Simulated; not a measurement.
# Amorphous SiCO: valence band and core levels, part 4 of 6

Aim: make a small model of amorphous SiCO and see how disorder spreads its core levels and valence spectrum.

DFT, PBEsol, plane-wave PAW, default files, scalar-relativistic.

So far. Step 4 (Dynamics at 300 K): Beyond half the shortest lattice vector, 3.8 Å, g(r) counts periodic images.

### 5. Relaxing the atoms

The atoms that the input leaves free are moved downhill until their forces fall under the threshold; the cell stays fixed.

The quenched cell is relaxed to a local minimum.

Contents of input.yaml:

```yaml
crystal:
  lattice:
    - [7.5090830355, 0.0, 0.0]
    - [0.0, 7.5090830355, 0.0]
    - [0.0, 0.0, 7.5090830355]
  atoms:
    - { symbol: Si, position: [1.0840010027, 0.8065785287, 1.0356626702] }
    - { symbol: Si, position: [0.274177246, 0.5821948943, 0.2981235925] }
    - { symbol: Si, position: [1.0270327127, 0.266344254, 0.7893174892] }
    - { symbol: Si, position: [0.5385481495, 1.0859623273, 0.2506877637] }
    - { symbol: Si, position: [0.3178665647, 1.0000964224, 0.7258993456] }
    - { symbol: Si, position: [0.4829065927, 0.7433368653, 0.4525524828] }
    - { symbol: Si, position: [0.6826520163, 0.421059498, 0.3357120561] }
    - { symbol: Si, position: [0.2996425648, 0.3823369451, 0.9240788226] }
    - { symbol: Si, position: [0.0836643288, 1.0970785123, 0.5290005397] }
    - { symbol: Si, position: [0.8968437492, 0.1489186841, 0.1208180023] }
    - { symbol: O, position: [0.4401437316, 0.8878321601, 0.2737138274] }
    - { symbol: O, position: [0.4340859787, 0.4822402154, 0.7578123718] }
    - { symbol: O, position: [0.1194338376, 0.4769078488, 0.8405480715] }
    - { symbol: O, position: [0.8480557419, 0.2429681896, -0.0836034636] }
    - { symbol: O, position: [1.1082174898, 0.720846659, 0.2460619845] }
    - { symbol: O, position: [0.5143215321, 0.1569435013, 0.4637963234] }
    - { symbol: O, position: [0.6629518286, 0.6201047931, 0.4448681286] }
    - { symbol: O, position: [0.7155174825, 0.0200053302, 0.1352405347] }
    - { symbol: O, position: [0.1681819359, 0.4326102534, 0.4369622961] }
    - { symbol: O, position: [0.3628691448, 0.776623398, 0.8200483932] }
    - { symbol: C, position: [0.9055070001, 0.3233889888, 0.288896987] }
    - { symbol: C, position: [0.3837064918, 0.4307500597, 0.1312326879] }
    - { symbol: C, position: [0.4175666085, 0.6453353127, 0.7082592234] }
    - { symbol: C, position: [0.1988850252, 1.1387880921, 0.907806465] }
    - { symbol: C, position: [0.1120941878, 1.0509783838, 0.0690451305] }
    - { symbol: C, position: [1.0849238, 0.2989560691, 0.3687707778] }
    - { symbol: C, position: [0.8720798017, 0.9900874748, 0.557816025] }
    - { symbol: C, position: [0.5250761286, 0.9980191828, 0.5829533482] }
    - { symbol: C, position: [0.7109974334, 0.9918182134, 0.6077805529] }
    - { symbol: C, position: [0.5180915425, 0.3235211358, 0.1841674734] }
kpoints:
  mp_grid: { grid: [2, 2, 2] }
scf:
  occupations: { method: fermi_dirac, width: 0.03 }
  n_extra_bands: 23
hamiltonian:
  xc: pbesol
  pseudopotentials: { kind: paw }
output:
  forces: true
relax:
  f_tol: 0.05
  max_steps: 60
```

On the command line:

```console
dft run input.yaml --threads 8 --pin off --max-ram 40960MiB --backend cuda --events-out ev --progress --plain --runs-dir out
```

Numbers of over 12 decimals in the logs are rounded to 6 here.

The program printed:

```text
[...]
Crystal: 30 atoms, lattice volume = 423.410 Å³
Basis set: ecut = 420 eV, 8289 PW (Γ), exchange–correlation on 108×108×108 points (8 copies of the dense FFT grid, shifted against one another)
Bands: 93, of which v1, the nominal top of the filled ones, is band 70 counted from 1 (69 counted from 0)
Symmetry: 1 space group operations
[...]
k-points: 8
[...]
SCF iter   1: F=—  HF=-14279.375151 eV  |F-HF|=—  |Δ(HF+E_count)|=         —  Δρ=1.37e-2  dr2=1.14e0  ethr=1.77e-3  ⟨swp⟩=7.8  Hψ=3707  notcnv=0  defer=69
[...]
SCF iter   2: F=—  HF=-14279.190788 eV  |F-HF|=—  |Δ(HF+E_count)|=   1.84e-1  Δρ=7.05e-3  dr2=4.17e-1  ethr=8.12e-4  ⟨swp⟩=3.1  Hψ=1471  notcnv=0  defer=113
[...]
SCF 1 converged in 8 iterations: F = -14279.148683 eV  dr2 = 8.09e-6
[...]
relax step   1: F+E_penalty+E_count = -14279.14868333 eV  Δ(F+E_penalty+E_count) = +0.000e0 eV  max|allowed force component| = 3.892e0 eV/Å  Δτ_max = 0.0000 Å  (8 SCF iters, dr2 threshold 6.25e-5 eV, accepted)
[...]
SCF 2 converged in 8 iterations: F = -14280.677542 eV  dr2 = 4.89e-6
[...]
relax step   2: F+E_penalty+E_count = -14280.67754156 eV  Δ(F+E_penalty+E_count) = -1.529e0 eV  max|allowed force component| = 1.825e0 eV/Å  Δτ_max = 0.1710 Å  (8 SCF iters, dr2 threshold 1.00e-4 eV, accepted)
[...]
SCF 3 converged in 7 iterations: F = -14281.256295 eV  dr2 = 1.29e-5
relax step   3: F+E_penalty+E_count = -14281.25629513 eV  Δ(F+E_penalty+E_count) = -5.788e-1 eV  max|allowed force component| = 1.232e0 eV/Å  Δτ_max = 0.1523 Å  (7 SCF iters, dr2 threshold 1.00e-4 eV, accepted)
[...]
relax step   8: F+E_penalty+E_count = -14281.51038105 eV  Δ(F+E_penalty+E_count) = -9.245e-3 eV  max|allowed force component| = 1.263e-1 eV/Å  Δτ_max = 0.0506 Å  (9 SCF iters, accepted)
[...]
relax step  13: F+E_penalty+E_count = -14281.52553002 eV  Δ(F+E_penalty+E_count) = -2.764e-3 eV  max|allowed force component| = 6.847e-2 eV/Å  Δτ_max = 0.0380 Å  (7 SCF iters, dr2 threshold 4.17e-6 eV, accepted)
[...]
relax step  18: F+E_penalty+E_count = -14281.62998514 eV  Δ(F+E_penalty+E_count) = -1.737e-2 eV  max|allowed force component| = 3.930e-1 eV/Å  Δτ_max = 0.0737 Å  (5 SCF iters, dr2 threshold 1.00e-4 eV, accepted)
[...]
relax step  23: F+E_penalty+E_count = -14282.84737249 eV  Δ(F+E_penalty+E_count) = -3.651e-1 eV  max|allowed force component| = 1.770e0 eV/Å  Δτ_max = 0.1945 Å  (7 SCF iters, dr2 threshold 1.00e-4 eV, accepted)
[...]
SCF 26 converged in 7 iterations: F = -14283.356976 eV  dr2 = 1.11e-5
[...]
relax step  28: F+E_penalty+E_count = -14283.43864092 eV  Δ(F+E_penalty+E_count) = -2.623e-2 eV  max|allowed force component| = 4.716e-1 eV/Å  Δτ_max = 0.1910 Å  (7 SCF iters, dr2 threshold 2.91e-5 eV, accepted)
[...]
SCF 31 converged in 12 iterations: F = -14283.463290 eV  dr2 = 4.31e-8
[...]
E_nonlocal   = 1010.171263
  E_hartree    = 2916.296902
  E_xc         = -1750.679576
  E_vxc        = -1993.565983  (∫ρ·V_xc dr)
  E_paw        = -7470.231780  (= ΣΔE_a)
  E_vpaw       = -454.163252  (= ΣTr[D̂ρ^β])
  E_aug_tail   = 0.024990  (compensation charges beyond the density's cutoff)
  E_ewald      = -4063.676277
  E_core_change = 0.879491  (= ΣΔE_core)
  E_smearing   = -0.022469  (= −TS)
  E_closure    = 0.000000  (closes the sum)
  Σ components = -14283.464350   (vs F -14283.464350, Δ=0.00e0)
--- Forces (eV/Å), atoms counted from 1 ---
  atom   1  Si    -0.00219061     0.00033336    -0.01434573
  atom   2  Si     0.00451360    -0.01623464     0.00412574
  atom   3  Si    -0.01136447     0.01439416    -0.02332730
  atom   4  Si     0.00986917    -0.01699875     0.02749088
  atom   5  Si    -0.01099719    -0.00254098    -0.00708808
  atom   6  Si    -0.00232318     0.02373580     0.00053840
  atom   7  Si     0.00185950    -0.00496232    -0.00940083
  atom   8  Si     0.00990165     0.00934092     0.00253236
  atom   9  Si     0.01074305    -0.00639473     0.01668753
  atom  10  Si     0.00127284    -0.00465801     0.00446069
  atom  11  O      0.00759025     0.00126879    -0.00085610
  atom  12  O      0.00848343     0.01796116    -0.01008565
  atom  13  O     -0.00409008    -0.00409286     0.00506561
  atom  14  O      0.01238386    -0.00172597     0.00665148
  atom  15  O     -0.00328387    -0.00575218     0.00937073
  atom  16  O     -0.00040843     0.00171738    -0.00336941
  atom  17  O      0.01152500    -0.00846753    -0.00361274
  atom  18  O      0.00027189     0.01130242    -0.00381685
  atom  19  O     -0.01271077    -0.01268216    -0.00577527
  atom  20  O     -0.03490930    -0.01322671    -0.03686347
  atom  21  C     -0.01647591     0.01068907     0.00001194
  atom  22  C     -0.01519869     0.01597756    -0.00937578
  atom  23  C      0.03422804    -0.01870325     0.04120989
  atom  24  C     -0.01649608     0.00734298     0.00348820
  atom  25  C      0.00965083    -0.01029230    -0.00318366
  atom  26  C      0.00201659     0.00894819     0.00179225
  atom  27  C     -0.02615819    -0.00174182     0.00075068
  atom  28  C     -0.00268825    -0.00045365     0.02236242
  atom  29  C      0.02734186     0.00544533    -0.02266774
  atom  30  C      0.00758984     0.00052738     0.00715181
  max |Σ_I F_I| component: 7.80e-5 eV/Å
--- Relaxed structure (32 steps of the walk, 30 accepted, 0 SCFs on fresh bases) ---
  F+E_penalty+E_count = -14283.46434988 eV   max|allowed force component| = 4.121e-2 eV/Å
  atoms:
    - { symbol: Si, position: [1.217727, 0.873905, 1.045778] }
    - { symbol: Si, position: [0.267903, 0.590267, 0.306455] }
    - { symbol: Si, position: [0.999640, 0.305523, 0.811067] }
    - { symbol: Si, position: [0.525497, 1.074854, 0.215579] }
    - { symbol: Si, position: [0.268910, 0.980984, 0.741979] }
    - { symbol: Si, position: [0.478724, 0.700864, 0.510900] }
    - { symbol: Si, position: [0.694381, 0.447953, 0.305980] }
    - { symbol: Si, position: [0.287589, 0.396861, 0.929482] }
    - { symbol: Si, position: [0.039470, 1.119704, 0.562851] }
    - { symbol: Si, position: [0.881745, 0.161247, 0.122946] }
    - { symbol: O, position: [0.426640, 0.917802, 0.100840] }
    - { symbol: O, position: [0.433600, 0.431398, 0.764779] }
    - { symbol: O, position: [0.100237, 0.498332, 0.858844] }
    - { symbol: O, position: [0.823988, 0.270430, -0.064633] }
    - { symbol: O, position: [1.141760, 0.725085, 0.189301] }
    - { symbol: O, position: [0.431286, 0.058010, 0.416773] }
    - { symbol: O, position: [0.662958, 0.642121, 0.397444] }
    - { symbol: O, position: [0.732682, 0.014235, 0.182027] }
    - { symbol: O, position: [0.154972, 0.450798, 0.445239] }
    - { symbol: O, position: [0.613763, 0.657508, 0.848517] }
    - { symbol: C, position: [0.896298, 0.335141, 0.296835] }
    - { symbol: C, position: [0.376550, 0.442766, 0.148235] }
    - { symbol: C, position: [0.517331, 0.589750, 0.738772] }
    - { symbol: C, position: [0.198390, 1.168994, 0.911871] }
    - { symbol: C, position: [0.099823, 1.079643, 0.057115] }
    - { symbol: C, position: [1.045356, 0.318083, 0.403636] }
    - { symbol: C, position: [0.819332, 1.023277, 0.578410] }
    - { symbol: C, position: [0.477410, 0.952208, 0.568974] }
    - { symbol: C, position: [0.661724, 0.988159, 0.606761] }
    - { symbol: C, position: [0.514357, 0.326728, 0.201274] }
```

Run time: 12 s. Hardware: 1 × NVIDIA GB200 with 8 threads of Arm Neoverse V2, shared host; peak memory 1.1 GiB; 40 s of CPU time.

Step by step:

```
step  energy less that of the first step (eV)  largest force component (eV/Å)
   1                                   0.0000                          3.8923
   3                                  -2.1076                          1.2315
   5                                  -2.3302                          0.2918
   7                                  -2.3525                          0.1196
   9                                  -2.3677                          0.0837
  11                                  -2.3721                          0.0636
  13                                  -2.3768                          0.0685
  15                                  -2.4029                          0.2642
  17                                  -2.4639                          0.4582
  19                                  -2.5231                          0.3678
  21                                  -2.9084                          1.1831
  23                                  -3.6987                          1.7703
  25                                  -4.1322                          0.4991
  27                                  -4.2637                          0.3009
  29                                  -4.3015                          0.3438
  31                                  -4.3146                          0.0902
  32                                  -4.3157                          0.0412
```

The atoms that moved most (Å):

```
atom      dx      dy      dz  length
 O20   1.884  -0.894   0.214   2.096
 O11  -0.101   0.225  -1.298   1.321
 Si1   1.004   0.506   0.076   1.127
 O16  -0.624  -0.743  -0.353   1.032
 C23   0.749  -0.417   0.229   0.888
 Si6  -0.031  -0.319   0.438   0.543
 C28  -0.358  -0.344  -0.105   0.507
 O15   0.252   0.032  -0.426   0.496
```

Final coordinates:

```cif
data_structure
_symmetry_space_group_name_H-M 'P 1'
_symmetry_Int_Tables_number 1
_cell_length_a 7.5091
_cell_length_b 7.5091
_cell_length_c 7.5091
_cell_angle_alpha 90.000
_cell_angle_beta 90.000
_cell_angle_gamma 90.000
_cell_volume 423.41
loop_
_atom_site_label
_atom_site_type_symbol
_atom_site_fract_x
_atom_site_fract_y
_atom_site_fract_z
_atom_site_occupancy
Si1 Si 0.21773 0.87391 0.04578 1
Si2 Si 0.26790 0.59027 0.30645 1
Si3 Si 0.99964 0.30552 0.81107 1
Si4 Si 0.52550 0.07485 0.21558 1
Si5 Si 0.26891 0.98098 0.74198 1
Si6 Si 0.47872 0.70086 0.51090 1
Si7 Si 0.69438 0.44795 0.30598 1
Si8 Si 0.28759 0.39686 0.92948 1
Si9 Si 0.03947 0.11970 0.56285 1
Si10 Si 0.88175 0.16125 0.12295 1
O11 O 0.42664 0.91780 0.10084 1
O12 O 0.43360 0.43140 0.76478 1
O13 O 0.10024 0.49833 0.85884 1
O14 O 0.82399 0.27043 0.93537 1
O15 O 0.14176 0.72508 0.18930 1
O16 O 0.43129 0.05801 0.41677 1
O17 O 0.66296 0.64212 0.39744 1
O18 O 0.73268 0.01423 0.18203 1
O19 O 0.15497 0.45080 0.44524 1
O20 O 0.61376 0.65751 0.84852 1
C21 C 0.89630 0.33514 0.29684 1
C22 C 0.37655 0.44277 0.14824 1
C23 C 0.51733 0.58975 0.73877 1
C24 C 0.19839 0.16899 0.91187 1
C25 C 0.09982 0.07964 0.05712 1
C26 C 0.04536 0.31808 0.40364 1
C27 C 0.81933 0.02328 0.57841 1
C28 C 0.47741 0.95221 0.56897 1
C29 C 0.66172 0.98816 0.60676 1
C30 C 0.51436 0.32673 0.20127 1
```

Numbers from this step:

```yaml
free_energy: -14283.4643 eV
energy_at_zero_smearing: -14283.4531 eV
smearing_term_ts: 0.02247 eV
fermi_energy: 5.053 eV
```

The relaxation ends 144 meV an atom lower, with a largest force component of 0.041 eV/Å.

(Continued in part 5 of 6.)

[Logs are printed without paths, hosts, clocks, repeated set-up lines and the standing remarks that a program may print on its own settings, such as how far it seeks lower states.]

[Hosts, paths, dates, database ids (printed as entryN), source tags and the programs' standing remarks are cut or masked in the printed files.]

[Maps of the electrostatic potential energy from the program leave out the sawtooth potential of an applied field or a dipole correction, so their vacuum need not be flat; work functions include it.]
